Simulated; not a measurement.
Entries from a set of simulations; values are calculated unless marked as measured.

```
Simulated STM of Al(110)-(2x1)-Sn surface alloy
1.0
     4.05000    0.00000    0.00000
     0.00000    5.72756    0.00000
     0.00000    0.00000   23.31556
Al Sn
9 1
Direct
  0.00000 0.00000 0.36456
  0.00000 0.50000 0.36456
  0.50000 0.25000 0.42598
  0.50000 0.75000 0.42598
  0.00000 0.00000 0.48171
  0.00000 0.50000 0.48583
  0.50000 0.24562 0.54378
  0.50000 0.75438 0.54378
  0.00000 0.00000 0.59819
  0.00000 0.50000 0.61402
# method: plane-wave DFT, LDA, built-in PAW; Tersoff-Hamann images (and 1 further level or step)
# program: unnamed code
# settings of one run: cutoff 420 eV, 16×10×1 k-mesh, smearing width 0.05 eV, surface Al(110)-(2x1)-Sn surface alloy, biases (-0.05, -0.4, -1.2, 0.05, 0.4, 1.2) V, heights (3, 5) Å
# cost: 4 runs, 4.4 min in all on 2 threads of Arm Neoverse N1, shared host (the runs of this entry)
# notes: The program’s warnings: published levels not confirmed and xc potential rough in thin density. Windows of 0.1 eV or less hold few states of the mesh, so their images are sensitive to sampling. The in-plane cell was held at the value typed in, not relaxed. Spin-orbit coupling is left out, which matters for the bands of elements this heavy.
# work function: 4.23 eV
# filled states, sample bias -0.05 V, setpoint the mean density at 3 Å: corrugation 0.73 Å, highest over Sn
# filled states, sample bias -0.05 V, setpoint the mean density at 5 Å: corrugation 0.25 Å, highest over Sn
# filled states, sample bias -0.4 V, setpoint the mean density at 3 Å: corrugation 0.63 Å, highest over Sn
# filled states, sample bias -0.4 V, setpoint the mean density at 5 Å: corrugation 0.28 Å, highest over Sn
# filled states, sample bias -1.2 V, setpoint the mean density at 3 Å: corrugation 0.63 Å, highest over Sn
# filled states, sample bias -1.2 V, setpoint the mean density at 5 Å: corrugation 0.26 Å, highest over Sn
# empty states, sample bias +0.05 V, setpoint the mean density at 3 Å: corrugation 0.47 Å, highest over Sn
# empty states, sample bias +0.05 V, setpoint the mean density at 5 Å: corrugation 0.22 Å, highest over Sn
# empty states, sample bias +0.4 V, setpoint the mean density at 3 Å: corrugation 0.59 Å, highest over Sn
# empty states, sample bias +0.4 V, setpoint the mean density at 5 Å: corrugation 0.26 Å, highest over Sn
# empty states, sample bias +1.2 V, setpoint the mean density at 3 Å: corrugation 0.53 Å, highest over Sn
# empty states, sample bias +1.2 V, setpoint the mean density at 5 Å: corrugation 0.23 Å, highest over Sn
```

[Logs are printed without paths, hosts, clocks, repeated set-up lines and the standing remarks that a program may print on its own settings, such as how far it seeks lower states.]

[Hosts, paths, dates, database ids (printed as entryN), source tags and the programs' standing remarks are cut or masked in the printed files.]
